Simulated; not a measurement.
# CoSi2/CaF2/CoSi2: conductance against the thickness of the layer, part 3 of 6

How fast does the current through CoSi2/CaF2/CoSi2 fall with each added layer? Both electrodes are CoSi2 fluorite(111); the barrier is CaF2 fluorite(111) (whole trilayers). In the first transport cell, after relaxation, the nearest pair of electrode and barrier is Si–F at 3.02 Å, along the normal, too long for a bond, at the lower face and Si–F at 3.02 Å, along the normal, too long for a bond, at the upper one. A gap without bonds adds to the barrier. All share a net of side 3.79 Å, which strains the lower electrode by +0.0 % and the barrier by -2.7 %, against typed lattice constants near PBE's. The first steps treat the bulk electrodes alone.

PBE DFT, plane waves, PAW files (the session's first sound run).

So far. Step 3 (Relaxation): The largest force component on a free atom ends at 6.0e-4 eV/Å. At one or more of this run's solves the program warned of density in the dipole ramp over its bound, where dipole, forces and levels can be off.

## (4) The open system: T(E)

This step: PBE DFT, plane waves, PAW files; ballistic transmission by layer matching between semi-infinite leads.

System of this step: CoSi2/CaF2/CoSi2. The cell holds 61 atoms: 18 Co, 34 Si, 6 F and 3 Ca. Its edges and angles: a = 3.790 Å, b = 3.790 Å, c = 79.089 Å, α = 90.0°, β = 90.0°, γ = 120.0°. Regions: left electrode, 26 atoms (9 Co and 17 Si); barrier, 9 atoms (6 F and 3 Ca); right electrode, 26 atoms (17 Si and 9 Co). Vacuum lies along c.

The relaxed core is set between ideal electrode layers (this cell holds 9 atomic planes between the electrodes; where that differs from the relaxed slab, whole periods were copied in or cut out without a new relaxation), which the solver continues as semi-infinite leads. A wide energy window on a coarse mesh (12×12) shows where the Fermi level lies against the barrier's bands; the projected density of states shows how far the metals' states reach in.

input.yaml

```yaml
crystal:
  lattice:
    - [3.79, 0.0, 0.0]
    - [-1.895, 3.2822362803, 0.0]
    - [0.0, 0.0, 79.0894882917]
  atoms:
    - { symbol: Co, position: [0.66666667, 0.33333333, 0.0885073371] }
    - { symbol: Si, position: [0.0, 0.0, 0.0982560723] }
    - { symbol: Si, position: [0.66666667, 0.33333333, 0.1178489819] }
    - { symbol: Co, position: [0.0, 0.0, 0.1275977171] }
    - { symbol: Si, position: [0.33333333, 0.66666667, 0.1373464522] }
    - { symbol: Si, position: [0.0, 0.0, 0.1569393619] }
    - { symbol: Co, position: [0.33333333, 0.66666667, 0.1666880971] }
    - { symbol: Si, position: [0.66666667, 0.33333333, 0.1764368322] }
    - { symbol: Si, position: [0.33333333, 0.66666667, 0.1960297419] }
    - { symbol: Co, position: [0.66666667, 0.33333333, 0.2057784771] }
    - { symbol: Si, position: [0.0, 0.0, 0.2155272122] }
    - { symbol: Si, position: [0.66666667, 0.33333333, 0.2351201219] }
    - { symbol: Co, position: [0.0, 0.0, 0.2448688571] }
    - { symbol: Si, position: [0.33333333, 0.66666667, 0.2546175922] }
    - { symbol: Si, position: [0.0, 0.0, 0.2742105019] }
    - { symbol: Co, position: [0.33333333, 0.66666667, 0.2839592371] }
    - { symbol: Si, position: [0.66666667, 0.33333333, 0.2937079722] }
    - { symbol: Si, position: [0.33333333, 0.66666667, 0.3133008819] }
    - { symbol: Co, position: [0.66666667, 0.33333333, 0.3230496171] }
    - { symbol: Si, position: [0.0, 0.0, 0.3327983522] }
    - { symbol: Si, position: [0.66666667, 0.33333333, 0.3523912619] }
    - { symbol: Co, position: [0.0, 0.0, 0.3621399971] }
    - { symbol: Si, position: [0.33333333, 0.66666667, 0.3718887322] }
    - { symbol: Si, position: [0.0, 0.0, 0.3914816419] }
    - { symbol: Co, position: [0.33333333, 0.66666667, 0.4012303771] }
    - { symbol: Si, position: [0.66666667, 0.33333333, 0.4097144988] }
    - { symbol: F, position: [0.66666667, 0.33333333, 0.4479248294] }
    - { symbol: Ca, position: [0.0, 0.0, 0.4586742694] }
    - { symbol: F, position: [0.33333333, 0.66666667, 0.4693166256] }
    - { symbol: F, position: [0.0, 0.0, 0.4893658885] }
    - { symbol: Ca, position: [0.33333333, 0.66666667, 0.5000000025] }
    - { symbol: F, position: [0.66666667, 0.33333333, 0.5106340761] }
    - { symbol: F, position: [0.33333333, 0.66666667, 0.5306833606] }
    - { symbol: Ca, position: [0.66666667, 0.33333333, 0.5413256981] }
    - { symbol: F, position: [0.0, 0.0, 0.5520751569] }
    - { symbol: Si, position: [0.0, 0.0, 0.5902855006] }
    - { symbol: Co, position: [0.33333333, 0.66666667, 0.5987696229] }
    - { symbol: Si, position: [0.66666667, 0.33333333, 0.6085183581] }
    - { symbol: Si, position: [0.33333333, 0.66666667, 0.6281112678] }
    - { symbol: Co, position: [0.66666667, 0.33333333, 0.6378600029] }
    - { symbol: Si, position: [0.0, 0.0, 0.6476087381] }
    - { symbol: Si, position: [0.66666667, 0.33333333, 0.6672016478] }
    - { symbol: Co, position: [0.0, 0.0, 0.6769503829] }
    - { symbol: Si, position: [0.33333333, 0.66666667, 0.6866991181] }
    - { symbol: Si, position: [0.0, 0.0, 0.7062920278] }
    - { symbol: Co, position: [0.33333333, 0.66666667, 0.7160407629] }
    - { symbol: Si, position: [0.66666667, 0.33333333, 0.7257894981] }
    - { symbol: Si, position: [0.33333333, 0.66666667, 0.7453824078] }
    - { symbol: Co, position: [0.66666667, 0.33333333, 0.7551311429] }
    - { symbol: Si, position: [0.0, 0.0, 0.7648798781] }
    - { symbol: Si, position: [0.66666667, 0.33333333, 0.7844727878] }
    - { symbol: Co, position: [0.0, 0.0, 0.7942215229] }
    - { symbol: Si, position: [0.33333333, 0.66666667, 0.8039702581] }
    - { symbol: Si, position: [0.0, 0.0, 0.8235631678] }
    - { symbol: Co, position: [0.33333333, 0.66666667, 0.8333119029] }
    - { symbol: Si, position: [0.66666667, 0.33333333, 0.8430606381] }
    - { symbol: Si, position: [0.33333333, 0.66666667, 0.8626535478] }
    - { symbol: Co, position: [0.66666667, 0.33333333, 0.8724022829] }
    - { symbol: Si, position: [0.0, 0.0, 0.8821510181] }
    - { symbol: Si, position: [0.66666667, 0.33333333, 0.9017439277] }
    - { symbol: Co, position: [0.0, 0.0, 0.9114926629] }
kpoints:
  mp_grid: { grid: [8, 8, 1] }
scf:
  occupations: { method: fermi_dirac, width: 0.1 }
  max_iter: 150
hamiltonian:
  xc: pbe
output:
  transmission:
    kmesh: [12, 12]
    e_range: [-2, 3]
    de: 0.1
    leads: [[11, 14], [47, 50]]
  dos: { projected: true, e_range: [-6, 5], de: 0.05 }
  write_potential: true
  write_density: true
  volumetric_format: npy
  elf: true
```

Launch:

```
> dft run input.yaml --threads 8 --pin off --max-ram 24576MiB --backend cpu --events-out ev --progress --plain --runs-dir out
```

Numbers of over 12 decimals in the logs are rounded to 6 here.

Output:

```text
Warning: the atoms were moved onto the symmetric positions of the space group found under crystal.symmetry.tolerance 1.0e-5 (fractional; no operation is sought that the atoms, as they stand in a round, miss by more than twice it, and no atom is moved by as much as it), and the run uses the moved positions. Before a round's move an operation carried an atom to 2.56e-6 Å from where it should land, the largest such dist [...]
[...]
Crystal: 61 atoms, lattice volume = 983.848 Å³
Basis set: ecut = 420 eV, 19273 PW (Γ)
Bands: 318, of which v1, the nominal top of the filled ones, is band 257 counted from 1 (256 counted from 0)
Symmetry: 12 space group operations
[...]
k-points: 10 of 64
[...]
SCF iter   1: F=—  HF=-124225.969796 eV  |F-HF|=—  |Δ(HF+E_count)|=         —  Δρ=1.08e-2  dr2=2.22e1  ethr=1.77e-3  ⟨swp⟩=9.1  Hψ=16815  notcnv=0  defer=190
[...]
SCF iter  12: F=-124225.782897 eV  HF=-124225.782897 eV  |F-HF|=2.52e-8  |Δ(HF+E_count)|=   1.20e-8  Δρ=2.39e-6  dr2=5.17e-8  ethr=1.95e-11  ⟨swp⟩=18.2  Hψ=16676  notcnv=0
SCF 1 converged in 12 iterations: F = -124225.782897 eV  dr2 = 5.17e-8
[...]
transmission: 153 of 1520 steps passed
transmission: 313 of 1520 steps passed
[...]
transmission: 1520 of 1520 steps passed
WARN: The output density's exchange-correlation potential varies sharply where the density is thin. Do not read a vacuum level from v_tot or v_xc, or from such a field of the output density. On a cell that repeats whose density bears no net charge and no dipole along the vacuum's axis use v_es (v_loc + v_h of the components); under efield.dipole_correction with no amplitude use v_es + v_field, which holds any externa [...]
SCF converged after 12 iterations
Free energy (F): -124225.782897 eV
[...]
Internal energy: -124224.984238 eV  (E = F + TS)
E sigma→0 (E₀):  -124225.383567 eV
Entropy (-TS):   -0.798659 eV (-13.093 meV/atom)
Fermi energy:    8.785943 eV
[...]
--- Band table (eV; the first three rows and the last of 10) ---
  k-point 0: bands = [... 253 lower, 10.3144, 10.5484, 10.5513, 10.7169, 10.7176, 10.8248, 10.8248, 10.8248, ... 57 higher]
  k-point 1: bands = [... 253 lower, 9.8051, 10.0568, 10.0568, 10.1795, 10.1800, 10.2823, 10.2823, 10.4820, ... 57 higher]
  k-point 2: bands = [... 253 lower, 8.9709, 9.1981, 9.1981, 9.3313, 9.3313, 9.6136, 9.6136, 9.6913, ... 57 higher]
  k-point 9: bands = [... 253 lower, 8.1750, 8.2274, 8.2274, 8.2641, 8.2641, 8.2782, 8.2782, 8.3074, ... 57 higher]
--- Transmission ---
  basis      : 109 plane waves across, 80 finite elements along
  points     : 19, standing for a mesh of 12 x 12
  energies   : 51 from -2.000000 to 3.000000 eV about the Fermi level, 0.100000 eV apart; the leads are filled to 0.000000 eV, and channels, transmission and decay are at 0.000000 eV
  crystal 0  : Si2Co1, at the sites [11, 14], period 3.0916 Å, over 25.76 Å; its Hamiltonian steps by up to 6.9 meV
    offset         : up to 0.0000 Å between an atom of the period and one for which it stands
    channels       : 1.270833e0 a spin
    conductance    : none, the energies end too early or step too widely for 300 K: set another output.transmission.e_range or a lower de, or, where they end at an eighth of basis.ecutwfc, a higher one
    slowest decay  : 0.1526 /Å at (0.4167, 0.0833)
[...]
channels       : 1.270833e0 a spin
[...]
slowest decay  : 0.1526 /Å at (0.4167, 0.0833)
  junction   : crystal 0 to crystal 1, 20.91 to 58.18 Å
    transmission   : 5.059098e-8 a spin
[...]
```

The job ended after 3.2 min (8 threads of Arm Neoverse V1, shared host; peak memory 13 GiB; 23 min of CPU time).

The column dr2 measures how far the density is from self-consistency, as an energy; F and HF (Harris–Foulkes) agree once it is small.

This step gave:

* free energy: -124225.7829 eV
* Fermi energy: 8.786 eV
* level to which the leads are filled: 0 eV from the Fermi level
* transmission at the Fermi level (a spin, zone mean): 5.06e-8
* channels of the lower lead: 1.271
* channels of the upper lead: 1.271
* potential step in the lower lead: 6.9 meV
* potential step in the upper lead: 6.9 meV

One spin. The transmission, zone mean by energy, zero at the Fermi level:

```tsv
energy (eV)	transmission, zone mean
-2.00	4.0e-8
-1.90	5.8e-8
-1.70	1.8e-8
-1.60	1.2e-8
-1.50	1.7e-7
-1.30	7.0e-9
-1.20	7.0e-9
-1.10	8.6e-9
-0.90	1.5e-8
-0.80	1.7e-8
-0.60	2.2e-8
-0.50	2.6e-8
-0.40	3.1e-8
-0.20	5.0e-8
-0.10	4.8e-8
0.00	5.1e-8
0.20	6.2e-8
0.30	8.4e-8
0.40	8.8e-8
0.60	9.7e-8
0.70	1.2e-7
0.80	1.9e-7
1.00	9.6e-8
1.10	1.7e-7
1.20	1.8e-7
1.40	5.1e-7
1.50	5.7e-7
1.60	5.8e-7
1.80	5.3e-6
1.90	3.6e-6
2.10	1.1e-5
2.20	4.3e-6
2.30	6.3e-6
2.50	2.2e-5
2.60	5.0e-5
2.70	2.4e-4
2.90	3.3e-5
3.00	4.9e-5
```

One spin. Open channels, zone mean, lower lead = upper lead against energy, zero at the Fermi level:

energy (eV), open channels, zone mean, lower lead = upper lead and a bar from the least value:
```
    -2.00       1.49 ##################
    -1.90       1.72 #####################
    -1.70       2.04 ###########################
    -1.60       2.24 ##############################
    -1.50       1.28 ##############
    -1.30       1.51 ##################
    -1.20       1.59 ###################
    -1.10       1.67 #####################
    -0.90       1.55 ###################
    -0.80       1.67 #####################
    -0.60       1.88 ########################
    -0.50       1.84 #######################
    -0.40       1.81 #######################
    -0.20       1.56 ###################
    -0.10       1.35 ###############
     0.00       1.27 ##############
     0.20       1.15 ############
     0.30       1.10 ###########
     0.40       1.02 ##########
     0.60       0.90 ########
     0.70       0.90 ########
     0.80       0.69 ####
     1.00       0.56 ##
     1.10       0.56 ##
     1.20       0.60 ###
     1.40       0.43 
     1.50       0.51 #
     1.60       0.60 ###
     1.80       0.88 #######
     1.90       1.05 ##########
     2.10       1.47 #################
     2.20       1.63 ####################
     2.30       1.84 #######################
     2.50       1.80 #######################
     2.60       1.67 #####################
     2.70       1.35 ###############
     2.90       1.02 ##########
     3.00       0.88 #######
```

Transmission over k1 and k2. At 0.0000 eV from the Fermi level.

Ten even steps from '_' (0.00 × 1e-7) to '@' (6.11 × 1e-7):
```
________________________
________________________
________....____________
______..::::::..________
______..::****::..______
________::**@@**::______
________..::****::..____
__________..::::::..____
______________....______
________________________
________________________
________________________
```
Columns: k1 (b1) from -0.5 to 0.417; rows upwards: k2 (b2) from -0.5 to 0.417.

Open channels of the lower lead over k1 and k2. At 0.0000 eV from the Fermi level.

Ten even steps from '0' (0.00) to '9' (3.00):
```
033333300000
336636633000
336666663300
333699963330
036699996630
036699999663
003669999663
303336999633
300336666663
300033663663
000000333333
003330003330
```
Columns: k1 (b1) from -0.5 to 0.417; rows upwards: k2 (b2) from -0.5 to 0.417.

Projected DOS an atom over height of the atomic layer and energy from the Fermi level. Layers: Co Si Si Co Si Si Co Si Si Co Si Si Co Si Si Co Si Si Co Si Si Co Si Si Co Si F Ca F F Ca F F Ca F Si Co Si Si Co Si Si Co Si Si Co Si Si Co Si Si Co Si Si Co Si Si Co Si Si Co; projections on atoms miss part of the total, and the computed bands can run out at the top of the range; a column is the mean of 4 neighbouring layers, the last of those left over.

Ten even steps from '0' (0.00 states/eV) to '9' (5.57 states/eV), each cell a mean:
```
0000000000000000
0000000000000000
0011110000111000
0000000000000000
0000000000000000
1011100000111001
0000000000000000
0000000000000000
0000000000000001
0000000000000001
1000000001000004
3111110001111109
3112111003112117
3224221003224223
1111111002111111
1001000001001011
1001000001101010
1111111001111110
0111112330111100
0000001220000000
0000000320000000
0000000310000000
```
Columns: height of the atomic layer (Å) from 8.55 to 72.1 (not evenly spaced); rows upwards: energy from the Fermi level (eV) from -6 to 5.

Valence density in the ca plane at fractional y = 0.000, with atoms of Si and Co and Ca and F within 0.2 Å of it. It is the smooth field of the valence electrons, not physical close to the nuclei.

Ten steps, logarithmic in the rise over the least value, from '0' (0 e/Å³) to '9' (12 e/Å³), each cell a mean:
```
32479841000000025897311122122210001122112335
11245421000000013554200122333211011223322223
10112211000000011221000112233221112223322222
10000111111011111100000011223322222332221222
11000112211111221100000001223332223333211122
11000112111111111100000011223332223333221122
10011111110001111110000012233222222222222222
10134321000000012332100122333211111223322223
21367631000000014775210122222210001123222334
32589852000000026997411222012210000122112336
```
Columns run along c (16.0 Å, from fractional 0.47 to 0.67 of the cell), rows up along a (3.8 Å). Atoms in or near the plane, at fractional coordinates: F at (0.49, 0.00), F at (0.55, 0.00), Si at (0.59, 0.00), Si at (0.65, 0.00).

ELF in the ca plane at fractional y = 0.000, with atoms of Si and Co and Ca and F within 0.2 Å of it. It is the smooth field of the valence electrons, not physical close to the nuclei.

Values, 6 rows by 16 columns, each cell a mean:
```
0.00 0.00 0.00 0.00 0.01 0.12 0.55 0.55 0.52 0.36 0.50 0.52 0.36 0.44 0.08 0.15
0.00 0.00 0.00 0.00 0.01 0.09 0.33 0.62 0.51 0.39 0.33 0.47 0.57 0.52 0.32 0.37
0.00 0.00 0.00 0.00 0.01 0.06 0.11 0.24 0.32 0.51 0.59 0.36 0.32 0.44 0.61 0.60
0.00 0.00 0.00 0.00 0.01 0.07 0.16 0.33 0.37 0.51 0.55 0.40 0.38 0.46 0.55 0.56
0.00 0.00 0.00 0.00 0.01 0.10 0.43 0.68 0.54 0.33 0.27 0.50 0.58 0.53 0.22 0.29
0.00 0.00 0.00 0.00 0.01 0.12 0.57 0.50 0.51 0.42 0.65 0.53 0.30 0.37 0.05 0.12
```
Columns run along c (16.0 Å, from fractional 0.00 to 0.20 of the cell), rows up along a (3.8 Å). Atoms in or near the plane, at fractional coordinates: Si at (0.10, 0.00), Co at (0.13, 0.00), Si at (0.16, 0.00).

Electrostatic potential energy in the ca plane at fractional y = 0.000, with atoms of Si and Co and Ca and F within 0.2 Å of it. With pseudopotentials it is smooth inside the atoms' cores, unlike the true potential.

Ten even steps from '0' (-46 eV) to '9' (13 eV), each cell a mean:
```
99999999999999999996100487300278500158999999
99999999999999999998534788643688753579999999
99999999999999999999888999888899988889999999
99999999999999999999999998899889999988899988
99999999999999999999999998888888999988888888
99999999999999999999999998899889999988889988
99999999999999999999999999988999998899999999
99999999999999999998767899866899876789999999
99999999999999999997312688411478621268999999
99999999999999999985000377200168400048999999
```
Columns run along c (16.0 Å, from fractional 0.00 to 0.20 of the cell; values clipped at the 3rd and 97th percentile), rows up along a (3.8 Å). Atoms in or near the plane, at fractional coordinates: Si at (0.10, 0.00), Co at (0.13, 0.00), Si at (0.16, 0.00).

At the Fermi level the transmission is 5.1e-8, as a zone mean for one spin on this coarse mesh. At the Fermi level the layers of this cell's barrier hold from 2.9e-5 to 0.013 states an eV and atom. In the worse lead the potential repeats within 6.9 meV, which the program lets pass.

(Continued in part 4 of 6.)

[Logs are printed without paths, hosts, clocks, repeated set-up lines and the standing remarks that a program may print on its own settings, such as how far it seeks lower states.]

[Hosts, paths, dates, database ids (printed as entryN), source tags and the programs' standing remarks are cut or masked in the printed files.]
